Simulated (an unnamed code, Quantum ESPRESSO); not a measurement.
# 1T-GeS2, layer by layer, part 4 of 8

Aim: screening, gap and ionisation potential of 1T-GeS2 against the number of layers.

Quantum ESPRESSO 7.5; plane-wave DFT, RPBE, GBRV ultrasoft pseudopotentials made under PBE; geometry by the unnamed code with PAW datasets.

So far. Step 6 (Potential by pp.x, 1 layer): The slope in the vacuum is 0.100 eV/Å for an applied 0.10 V/Å, as it should be. Step 7 (Bands along a path, 1 layer: no field): Along this path the valence top lies between Γ and M and the conduction bottom at M.

**9. Geometry from the unnamed code, 2 layers**

Level of this step: plane-wave DFT, PBE-D3(BJ), unnamed-code PAW (unnamed code).

System of this step: 1T-GeS2, 2 layers, AA stacking. The cell holds 6 atoms: 4 S and 2 Ge. Cell: a = 3.450 Å, b = 3.450 Å, c = 23.878 Å, α = 90.0°, β = 90.0°, γ = 120.0°. It derives from GeS2. Vacuum lies along c.

File input.yaml:

```yaml
crystal:
  lattice:
    - [3.45, 0.0, 0.0]
    - [-1.725, 2.9877876431, 0.0]
    - [0.0, 0.0, 23.877708764]
  atoms:
    - { symbol: S, position: [0.6666666667, 0.3333333333, 0.3559805542] }
    - { symbol: Ge, position: [0.0, 0.0, 0.3934392233] }
    - { symbol: S, position: [0.3333333333, 0.6666666667, 0.4308978924] }
    - { symbol: S, position: [0.6666666667, 0.3333333333, 0.5691021076] }
    - { symbol: Ge, position: [0.0, 0.0, 0.6065607767] }
    - { symbol: S, position: [0.3333333333, 0.6666666667, 0.6440194458] }
kpoints:
  mp_grid: { grid: [12, 12, 1] }
hamiltonian:
  xc: pbe
  dispersion: d3bj
scf:
  occupations: { method: fermi_dirac, width: 0.05 }
  convergence: { dr2_threshold: 1.0e-08 }
efield:
  axis: 3
  dipole_correction: true
  ramp_position: 0.97
  ramp_width: 0.04
relax:
  f_tol: 0.01
  cell: { fix: [c, alpha, beta] }
output:
  write_potential: true
  write_density: true
  volumetric_format: npy
```

Run with:

```
$ dft run input.yaml --threads 4 --pin off --max-ram 8192MiB --backend cpu --events-out ev --progress --plain --runs-dir out
```

Numbers of over 12 decimals in the logs are rounded to 6 here.

What it wrote:

```text
[...]
Crystal: 6 atoms, lattice volume = 246.128 Å³
Basis set: ecut = 420 eV, 4747 PW (Γ), exchange–correlation on 48×48×320 points (8 copies of the dense FFT grid, shifted against one another)
Bands: 32, of which v1, the nominal top of the filled ones, is band 26 counted from 1 (25 counted from 0)
Symmetry: 6 space group operations
k-points: 19 of 144 (time reversal used)
[...]
SCF iter   1: F=—  HF=-12194.585502 eV  |F-HF|=—  |Δ(HF+E_count)|=         —  Δρ=3.36e-3  dr2=3.13e-2  ethr=1.77e-3  p=0.000 e·Å  D=1.62e-4 V/Å  ΔV_dip=-0.00 eV  dr2_dipole=3.84e-8  V_vac-E_F(+/−)=4.94/4.95 eV  ⟨swp⟩=11.5  Hψ=3866  notcnv=0
[...]
SCF iter   9: F=-12194.575062 eV  HF=-12194.575062 eV  |F-HF|=1.09e-8  |Δ(HF+E_count)|=   7.02e-9  Δρ=8.61e-7  dr2=9.91e-9  ethr=1.92e-11  p=0.000 e·Å  D=2.13e-5 V/Å  ΔV_dip=-0.00 eV  dr2_dipole=3.68e-9  V_vac-E_F(+/−)=5.03/5.03 eV  ⟨swp⟩=10.2  Hψ=4382  notcnv=0
SCF 1 converged in 9 iterations: F = -12194.575062 eV  dr2 = 9.91e-9
[...]
relax step   1: F+E_penalty+E_count = -12194.57506172 eV  Δ(F+E_penalty+E_count) = +0.000e0 eV  max|allowed force component| = 6.257e0 eV/Å  Δτ_max = 0.0000 Å  P = +17.799 GPa  Ω = 246.128 Å³  fix = [c, alpha, beta]  reactions: c +14.328 GPa  (9 SCF iters, accepted)
Crystal: 6 atoms, lattice volume = 255.214 Å³
Basis set: ecut = 420 eV, 4993 PW (Γ), exchange–correlation on 48×48×320 points (8 copies of the dense FFT grid, shifted against one another)
[...]
SCF iter  10: F=-12198.932135 eV  HF=-12198.932135 eV  |F-HF|=5.46e-12  |Δ(HF+E_count)|=   6.64e-9  Δρ=5.27e-7  dr2=9.64e-10  ethr=1.92e-11  p=0.000 e·Å  D=1.16e-5 V/Å  ΔV_dip=-0.00 eV  dr2_dipole=1.70e-10  V_vac-E_F(+/−)=5.74/5.74 eV  ⟨swp⟩=9.5  Hψ=4163  notcnv=0
SCF 2 converged in 10 iterations: F = -12198.932135 eV  dr2 = 9.64e-10
relax step   2: F+E_penalty+E_count = -12198.93213515 eV  Δ(F+E_penalty+E_count) = -4.357e0 eV  max|allowed force component| = 3.415e0 eV/Å  Δτ_max = 0.1949 Å  P = +6.796 GPa  Ω = 255.214 Å³  energy of the carried Pulay correction = -7.981e-4 eV  fix = [c, alpha, beta]  reactions: c +9.396 GPa  (10 SCF iters, accepted)
Crystal: 6 atoms, lattice volume = 250.870 Å³
Basis set: ecut = 420 eV, 4885 PW (Γ), exchange–correlation on 48×48×320 points (8 copies of the dense FFT grid, shifted against one another)
[...]
SCF iter  11: F=-12200.659136 eV  HF=-12200.659136 eV  |F-HF|=5.86e-10  |Δ(HF+E_count)|=   1.11e-9  Δρ=2.01e-7  dr2=5.50e-10  ethr=1.92e-11  p=0.000 e·Å  D=8.19e-6 V/Å  ΔV_dip=-0.00 eV  dr2_dipole=2.47e-10  V_vac-E_F(+/−)=5.92/5.92 eV  ⟨swp⟩=9.1  Hψ=4139  notcnv=0
SCF 3 converged in 11 iterations: F = -12200.659136 eV  dr2 = 5.50e-10
relax step   3: F+E_penalty+E_count = -12200.65913639 eV  Δ(F+E_penalty+E_count) = -1.727e0 eV  max|allowed force component| = 1.324e0 eV/Å  Δτ_max = 0.1944 Å  P = +1.931 GPa  Ω = 250.870 Å³  energy of the carried Pulay correction = -4.201e-4 eV  fix = [c, alpha, beta]  reactions: c +4.688 GPa  (11 SCF iters, accepted)
[...]
relax step   4: F+E_penalty+E_count = -12200.93515932 eV  Δ(F+E_penalty+E_count) = -2.760e-1 eV  max|allowed force component| = 3.840e-1 eV/Å  Δτ_max = 0.1942 Å  P = +0.240 GPa  Ω = 241.565 Å³  energy of the carried Pulay correction = +4.121e-4 eV  fix = [c, alpha, beta]  reactions: c +0.223 GPa  (11 SCF iters, accepted)
[...]
relax step   5: F+E_penalty+E_count = -12201.01206251 eV  Δ(F+E_penalty+E_count) = -7.690e-2 eV  max|allowed force component| = 7.382e-2 eV/Å  Δτ_max = 0.1920 Å  P = -0.120 GPa  Ω = 242.477 Å³  energy of the carried Pulay correction = +3.291e-4 eV  fix = [c, alpha, beta]  reactions: c +0.069 GPa  (11 SCF iters, accepted)
[...]
relax step   6: F+E_penalty+E_count = -12201.01721357 eV  Δ(F+E_penalty+E_count) = -5.151e-3 eV  max|allowed force component| = 5.664e-2 eV/Å  Δτ_max = 0.0546 Å  P = -0.124 GPa  Ω = 241.745 Å³  energy of the carried Pulay correction = +3.956e-4 eV  fix = [c, alpha, beta]  reactions: c -0.085 GPa  (10 SCF iters, accepted)
[...]
relax step   7: F+E_penalty+E_count = -12201.01851045 eV  Δ(F+E_penalty+E_count) = -1.297e-3 eV  max|allowed force component| = 4.924e-3 eV/Å  Δτ_max = 0.0277 Å  P = +0.009 GPa  Ω = 241.151 Å³  energy of the carried Pulay correction = +4.498e-4 eV  fix = [c, alpha, beta]  reactions: c +0.031 GPa  (9 SCF iters, accepted)
[...]
SCF iter   5: F=-12201.018228 eV  HF=-12201.018228 eV  |F-HF|=6.11e-9  |Δ(HF+E_count)|=   2.49e-8  Δρ=1.24e-6  dr2=3.18e-9  ethr=1.92e-11  p=0.000 e·Å  D=9.48e-6 V/Å  ΔV_dip=-0.00 eV  dr2_dipole=3.73e-11  V_vac-E_F(+/−)=6.01/6.01 eV  ⟨swp⟩=9.1  Hψ=4536  notcnv=0
SCF 8 converged in 5 iterations: F = -12201.018228 eV  dr2 = 3.18e-9
relax step   8: F+E_penalty+E_count = -12201.01822826 eV  Δ(F+E_penalty+E_count) = +2.822e-4 eV  max|allowed force component| = 4.946e-3 eV/Å  Δτ_max = 0.0000 Å  P = +0.004 GPa  Ω = 241.151 Å³  fix = [c, alpha, beta]  reactions: c +0.026 GPa  stress off target by 6.67e-3 GPa on what of the cell is left free  SCF on the basis re-selected at this cell (its energy is not comparable with the rows above)  (5 SCF iters)
[...]
WARN: The output density's exchange-correlation potential varies sharply where the density is thin. Do not read a vacuum level from v_tot or v_xc, or from such a field of the output density. On a cell that repeats whose density bears no net charge and no dipole along the vacuum's axis use v_es (v_loc + v_h of the components); under efield.dipole_correction with no amplitude use v_es + v_field, which holds any externa [...]
SCF converged after 5 iterations
Free energy (F): -12201.018228 eV
[...]
Internal energy: -12201.018142 eV  (E = F + TS)
E sigma→0 (E₀):  -12201.018185 eV
Entropy (-TS):   -0.000087 eV (-0.014 meV/atom)
Fermi energy:    0.326821 eV
Dipole field:    D = 0.000002 V/Å  (p = 0.000003 e·Å, saw-weighted, corrected)
Work function:   Φ+ = 6.0105 eV   Φ− = 6.0105 eV
[...]
--- Forces (eV/Å), atoms counted from 1 ---
  atom   1  S      0.00000000    -0.00000000    -0.00494559
  atom   2  Ge     0.00000000     0.00000000    -0.00219239
  atom   3  S      0.00000000     0.00000000     0.00145342
  atom   4  S      0.00000000    -0.00000000    -0.00146955
  atom   5  Ge     0.00000000    -0.00000000     0.00223653
  atom   6  S      0.00000000     0.00000000     0.00491985
  max |Σ_I F_I| component: 2.27e-6 eV/Å
--- Stress (GPa, compression-positive) ---
       -0.006667       0.000000      -0.000000
       -0.000000      -0.006667      -0.000000
       -0.000000      -0.000000       0.026465
  P = ⅓ Tr σ = 0.0044 GPa (0.044 kbar)
--- Band table (eV; the first three rows and the last of 19) ---
  k-point 0: bands = [... 22 lower, -0.2927, -0.2927, -0.2386, -0.2386, 2.1320, 2.6801, 4.0053, 4.0278, ... 2 higher]
  k-point 1: bands = [... 22 lower, -0.6071, -0.5044, -0.1481, -0.0827, 2.5747, 2.8526, 4.3909, 4.4431, ... 2 higher]
  k-point 2: bands = [... 22 lower, -1.3946, -0.5672, -0.1361, -0.0375, 2.5421, 2.7397, 4.6392, 4.9421, ... 2 higher]
  k-point 18: bands = [... 22 lower, -1.3853, -1.3853, -0.8208, -0.8208, 1.7333, 2.3002, 5.6294, 5.6294, ... 2 higher]
--- Relaxed structure (7 steps of the walk, 7 accepted, 1 SCFs on fresh bases) ---
[...]
cell:  # Å, volume = 241.1507 Å³
    - [3.414936, -1.2976256415725135e-18, 0]
    - [-1.707468, 2.957421, 0]
    - [0, 0, 23.877708764]
  atoms:
    - { symbol: S, position: [0.666667, 0.333333, 0.321249] }
    - { symbol: Ge, position: [-1.0506126888002138e-17, 0, 0.379766] }
    - { symbol: S, position: [0.333333, 0.666667, 0.438195] }
    - { symbol: S, position: [0.666667, 0.333333, 0.561805] }
    - { symbol: Ge, position: [1.050605778325974e-17, 0, 0.620234] }
    - { symbol: S, position: [0.333333, 0.666667, 0.678751] }
```

The job ended after 24 s (4 threads of Arm Neoverse V2, shared host; peak memory 0.56 GiB; 92 s of CPU time).

Step by step:

```
step  energy less that of the first step (eV)  largest force component (eV/Å)  pressure (GPa)  volume (Å³)
   1                                   0.0000                          6.2569           17.80       246.13
   2                                  -4.3571                          3.4151            6.80       255.21
   3                                  -6.0841                          1.3236            1.93       250.87
   4                                  -6.3601                          0.3840            0.24       241.56
   5                                  -6.4370                          0.0738           -0.12       242.48
   6                                  -6.4422                          0.0566           -0.12       241.75
   7                                  -6.4434                          0.0049            0.01       241.15
  8*                                  -6.4432                          0.0049            0.00       241.15
```

Relaxation steps marked * repeat the geometry before them on a plane-wave basis chosen anew for their cell, so energy and pressure can jump there.

```
cell as run  before  after  change
      a (Å)   3.450  3.415  -1.0 %
      b (Å)   3.450  3.415  -1.0 %
```

The atoms that moved most (Å, along periodic axes as changes of fractional coordinates times the final cell, across vacuum about the mean position):

```
atom     dx     dy      dz  length
  S6  0.000  0.000   0.829   0.829
  S1  0.000  0.000  -0.829   0.829
 Ge2  0.000  0.000  -0.326   0.326
 Ge5  0.000  0.000   0.326   0.326
  S3  0.000  0.000   0.174   0.174
  S4  0.000  0.000  -0.174   0.174
```

The relaxed structure:

```cif
data_structure
_symmetry_space_group_name_H-M 'P 1'
_symmetry_Int_Tables_number 1
_cell_length_a 3.4149
_cell_length_b 3.4149
_cell_length_c 23.8777
_cell_angle_alpha 90.000
_cell_angle_beta 90.000
_cell_angle_gamma 120.000
_cell_volume 241.15
loop_
_atom_site_label
_atom_site_type_symbol
_atom_site_fract_x
_atom_site_fract_y
_atom_site_fract_z
_atom_site_occupancy
S1 S 0.66667 0.33333 0.32125 1
Ge2 Ge 0.00000 0.00000 0.37977 1
S3 S 0.33333 0.66667 0.43819 1
S4 S 0.66667 0.33333 0.56181 1
Ge5 Ge 0.00000 0.00000 0.62023 1
S6 S 0.33333 0.66667 0.67875 1
```

Numbers from this step:

```
free energy                                                      : -12201.0182 eV
Fermi energy                                                     : 0.3268 eV
gap by band count                                                : 0.6687 eV
dipole along the normal                                          : 2.67e-6 e·Å
vacuum level at the upper face over a Fermi level inside the gap : 6.010 eV
vacuum level at the lower face over a Fermi level inside the gap : 6.010 eV
```

**10. SCF with pw.x, 2 layers: no field**

Level of this step: plane-wave DFT, RPBE, GBRV ultrasoft pseudopotentials made under PBE (Quantum ESPRESSO 7.5). input_dft overrides the functional of the files.

File n2.f0.in:

```
&control
  prefix = 'n2.f0'
  outdir = './out'
  pseudo_dir = './pseudo'
  calculation = 'scf'
  tprnfor = .true.
  tefield = .true.
  dipfield = .true.
/
&system
  ibrav = 0
  nat = 6
  ntyp = 2
  ecutwfc = 40
  ecutrho = 200
  input_dft = 'rpbe'
  occupations = 'smearing'
  smearing = 'fd'
  degauss = 0.004
  edir = 3
  emaxpos = 0.97
  eopreg = 0.04
  eamp = 0.0
  nbnd = 30
/
&electrons
  conv_thr = 1e-09
  mixing_beta = 0.4
  electron_maxstep = 120
  mixing_mode = 'plain'
/
ATOMIC_SPECIES
  S   32.0600  s_pbe_v1.4.uspp.F.UPF
  Ge  72.6300  ge_pbe_v1.4.uspp.F.UPF
CELL_PARAMETERS angstrom
  3.41493608189011 -0.00000000000000 -0.00000000000000
  -1.70746804094505 2.95742139921693 -0.00000000000000
  -0.00000000000000 -0.00000000000000 23.87770876400000
ATOMIC_POSITIONS crystal
  S   0.666666666667 0.333333333333 0.321248595456
  Ge  -0.000000000000 0.000000000000 0.379766379382
  S   0.333333333333 0.666666666667 0.438194697908
  S   0.666666666667 0.333333333333 0.561805330931
  Ge  0.000000000000 -0.000000000000 0.620233530684
  S   0.333333333333 0.666666666667 0.678751465640
K_POINTS automatic
  12 12 1 0 0 0
```

Run with:

```
$ OMP_NUM_THREADS=1 mpirun -n 4 pw.x -nk 4 -in n2.f0.in > n2.f0.out
```

What it wrote:

```text
[banner, memory and clock lines left out]
Program PWSCF v.7.5 starts
[...]
number of electrons       =        52.00
     number of Kohn-Sham states=           30
     kinetic-energy cutoff     =      40.0000  Ry
     charge density cutoff     =     200.0000  Ry
[...]
number of k points=    74  Fermi-Dirac smearing, width (Ry)=  0.0040
[...]
Dense  grid:    78005 G-vectors     FFT dimensions: (  30,  30, 216)
[...]
negative rho (up, down):  1.993E-04 0.000E+00
[...]
Starting wfcs are   34 randomized atomic wfcs
[...]
negative rho (up, down):  8.707E-05 0.000E+00
[...]
estimated scf accuracy    <       0.19740320 Ry
[...]
negative rho (up, down):  3.173E-05 0.000E+00
[...]
estimated scf accuracy    <       0.03291224 Ry
[...]
negative rho (up, down):  2.643E-05 0.000E+00
[...]
estimated scf accuracy    <       0.00656822 Ry
[...]
negative rho (up, down):  2.270E-05 0.000E+00
[...]
estimated scf accuracy    <       0.00441209 Ry
[...]
negative rho (up, down):  4.372E-05 0.000E+00
[...]
estimated scf accuracy    <       0.00134848 Ry
[...]
negative rho (up, down):  4.297E-05 0.000E+00
[...]
estimated scf accuracy    <       0.00029657 Ry
[...]
negative rho (up, down):  4.454E-05 0.000E+00
[...]
estimated scf accuracy    <       0.00001828 Ry
[...]
negative rho (up, down):  4.632E-05 0.000E+00
[...]
estimated scf accuracy    <       0.00000856 Ry
[...]
negative rho (up, down):  4.753E-05 0.000E+00
[...]
estimated scf accuracy    <       0.00000279 Ry
[...]
negative rho (up, down):  4.831E-05 0.000E+00
[...]
estimated scf accuracy    <       0.00000020 Ry
[...]
negative rho (up, down):  4.881E-05 0.000E+00
[...]
estimated scf accuracy    <       0.00000002 Ry
[...]
negative rho (up, down):  4.913E-05 0.000E+00
[...]
estimated scf accuracy    <       0.00000001 Ry
[...]
negative rho (up, down):  4.932E-05 0.000E+00
[...]
Total length         43.3174 bohr
[...]
estimated scf accuracy    <          2.4E-09 Ry
[...]
negative rho (up, down):  4.962E-05 0.000E+00
[...]
Computed dipole along edir(3) :
        Dipole                0.0000 Ry au,          0.0001 Debye
        Dipole field          0.0000 Ry au,
        Potential amp.       -0.0000 Ry
        Total length         43.3174 bohr
[...]
the Fermi energy is     0.4158 ev
!    total energy              =    -524.11789410 Ry
     estimated scf accuracy    <          3.5E-10 Ry
     smearing contrib. (-TS)   =      -0.00000531 Ry
     internal energy E=F+TS    =    -524.11788879 Ry
[...]
one-electron contribution =   -2521.55403243 Ry
     hartree contribution      =    1285.89337853 Ry
     xc contribution           =    -150.94063420 Ry
     ewald contribution        =     862.48339931 Ry
     electric field correction =       0.00000000 Ry
     convergence has been achieved in  14 iterations
     negative rho (up, down):  4.962E-05 0.000E+00
[...]
Total force =     0.011879     Total SCF correction =     0.000100
[...]
```

This step gave:

```
free energy                          : -7130.9872 eV
Fermi energy                         : 0.4158 eV
dipole along the normal              : 2.08e-5 e·Å
valence top, on the run's zero       : -0.002521 eV
conduction bottom, on the run's zero : 0.7673 eV
gap by band count                    : 0.7699 eV
```

**11. Electrostatic potential, 2 layers**

File n2.f0.pot.in:

```
&inputpp
  prefix = 'n2.f0'
  outdir = './out'
  filplot = 'n2.f0.pot.dat'
  plot_num = 11
/
```

Run with:

```
$ OMP_NUM_THREADS=1 mpirun -n 4 pp.x -in n2.f0.pot.in > n2.f0.pot.out
```

Read from the output:

| Property | Result |
| --- | --- |
| slope of the potential above | 2.99e-5 eV/Å |
| upper vacuum line continued to the top atoms, over the valence top | 6.322 eV |
| slope of the potential below | -2.18e-5 eV/Å |
| lower vacuum line continued to the bottom atoms, over the valence top | 6.322 eV |
| vacuum level at the upper face over the valence top of the mesh | 6.322 eV |
| vacuum level at the lower face over the valence top of the mesh | 6.322 eV |

**12. Self-consistent run, 2 layers: field 0.1 V/Å**

n2.f1.in, as its differences from the input of step 10:

```diff
@@ -1,3 +1,3 @@
 &control
-  prefix = 'n2.f0'
+  prefix = 'n2.f1'
   outdir = './out'
@@ -22,3 +22,3 @@
   eopreg = 0.04
-  eamp = 0.0
+  eamp = 0.00194469
   nbnd = 30
@@ -30,2 +30,3 @@
   mixing_mode = 'plain'
+  startingpot = 'file'
 /
```

Run with:

```
$ cp -r out/n2.f0.save out/n2.f1.save
$ OMP_NUM_THREADS=1 mpirun -n 4 pw.x -nk 4 -in n2.f1.in > n2.f1.out
```

What it wrote:

```text
[banner, memory and clock lines left out]
Program PWSCF v.7.5 starts
[...]
number of electrons       =        52.00
     number of Kohn-Sham states=           30
     kinetic-energy cutoff     =      40.0000  Ry
     charge density cutoff     =     200.0000  Ry
[...]
number of k points=    74  Fermi-Dirac smearing, width (Ry)=  0.0040
[...]
Dense  grid:    78005 G-vectors     FFT dimensions: (  30,  30, 216)
[...]
The initial density is read from file :
[...]
negative rho (up, down):  4.962E-05 0.000E+00
[...]
Starting wfcs are   34 randomized atomic wfcs
[...]
negative rho (up, down):  4.941E-05 0.000E+00
[...]
estimated scf accuracy    <       0.01721849 Ry
[...]
negative rho (up, down):  4.931E-05 0.000E+00
[...]
estimated scf accuracy    <       0.58635566 Ry
[...]
negative rho (up, down):  4.919E-05 0.000E+00
[...]
estimated scf accuracy    <       0.00216564 Ry
[...]
negative rho (up, down):  4.923E-05 0.000E+00
[...]
estimated scf accuracy    <       0.00125866 Ry
[...]
negative rho (up, down):  4.935E-05 0.000E+00
[...]
estimated scf accuracy    <       0.00091515 Ry
[...]
negative rho (up, down):  4.949E-05 0.000E+00
[...]
estimated scf accuracy    <       0.00041669 Ry
[...]
negative rho (up, down):  4.957E-05 0.000E+00
[...]
estimated scf accuracy    <       0.00012641 Ry
[...]
negative rho (up, down):  4.965E-05 0.000E+00
[...]
estimated scf accuracy    <       0.00004172 Ry
[...]
negative rho (up, down):  4.962E-05 0.000E+00
[...]
estimated scf accuracy    <       0.00000052 Ry
[...]
negative rho (up, down):  4.959E-05 0.000E+00
[...]
estimated scf accuracy    <       0.00000085 Ry
[...]
negative rho (up, down):  4.959E-05 0.000E+00
[...]
estimated scf accuracy    <       0.00000011 Ry
[...]
negative rho (up, down):  4.958E-05 0.000E+00
[...]
estimated scf accuracy    <          4.6E-09 Ry
[...]
negative rho (up, down):  4.958E-05 0.000E+00
[...]
estimated scf accuracy    <          1.3E-09 Ry
[...]
negative rho (up, down):  4.958E-05 0.000E+00
[...]
Computed dipole along edir(3) :
        Dipole                0.1020 Ry au,          0.2592 Debye
        Dipole field          0.0008 Ry au,
        E field amplitude [Ha a.u.]:  1.9447E-03
        Potential amp.        0.1003 Ry
        Total length         43.3174 bohr
[...]
the Fermi energy is     0.4315 ev
!    total energy              =    -524.11809245 Ry
     estimated scf accuracy    <          1.0E-10 Ry
     smearing contrib. (-TS)   =      -0.00000617 Ry
     internal energy E=F+TS    =    -524.11808628 Ry
[...]
one-electron contribution =   -2521.55255123 Ry
     hartree contribution      =    1285.89197880 Ry
     xc contribution           =    -150.94059687 Ry
     ewald contribution        =     862.48339931 Ry
     electric field correction =      -0.00031628 Ry
     convergence has been achieved in  14 iterations
     negative rho (up, down):  4.958E-05 0.000E+00
[...]
Total force =     0.012033     Total SCF correction =     0.000053
[...]
```

This step gave:

| Item | Value |
| --- | --- |
| free energy | -7130.9899 eV |
| Fermi energy | 0.4315 eV |
| dipole along the normal | 0.05396 e·Å |
| valence top, on the run's zero | 0.02646 eV |
| conduction bottom, on the run's zero | 0.7724 eV |
| gap by band count | 0.7459 eV |

**13. Electrostatic potential, 2 layers**

File n2.f1.pot.in:

```
&inputpp
  prefix = 'n2.f1'
  outdir = './out'
  filplot = 'n2.f1.pot.dat'
  plot_num = 11
/
```

Run with:

```
$ OMP_NUM_THREADS=1 mpirun -n 4 pp.x -in n2.f1.pot.in > n2.f1.pot.out
```

Read from the output:

```
slope of the potential above                                          : 0.1000 eV/Å
upper vacuum line continued to the top atoms, over the valence top    : 6.251 eV
slope of the potential below                                          : 0.09997 eV/Å
lower vacuum line continued to the bottom atoms, over the valence top : 6.364 eV
```

The slope in the vacuum is 0.100 eV/Å for an applied 0.10 V/Å, as it should be.

(Part 4 of 8 ends here.)

[Logs are printed without paths, hosts, clocks, repeated set-up lines and the standing remarks that a program may print on its own settings, such as how far it seeks lower states.]

[Hosts, paths, dates, database ids (printed as entryN), source tags and the programs' standing remarks are cut or masked in the printed files.]

[Maps of the electrostatic potential energy from the unnamed code leave out the sawtooth potential of an applied field or a dipole correction, so their vacuum need not be flat; planar profiles and work functions include it.]
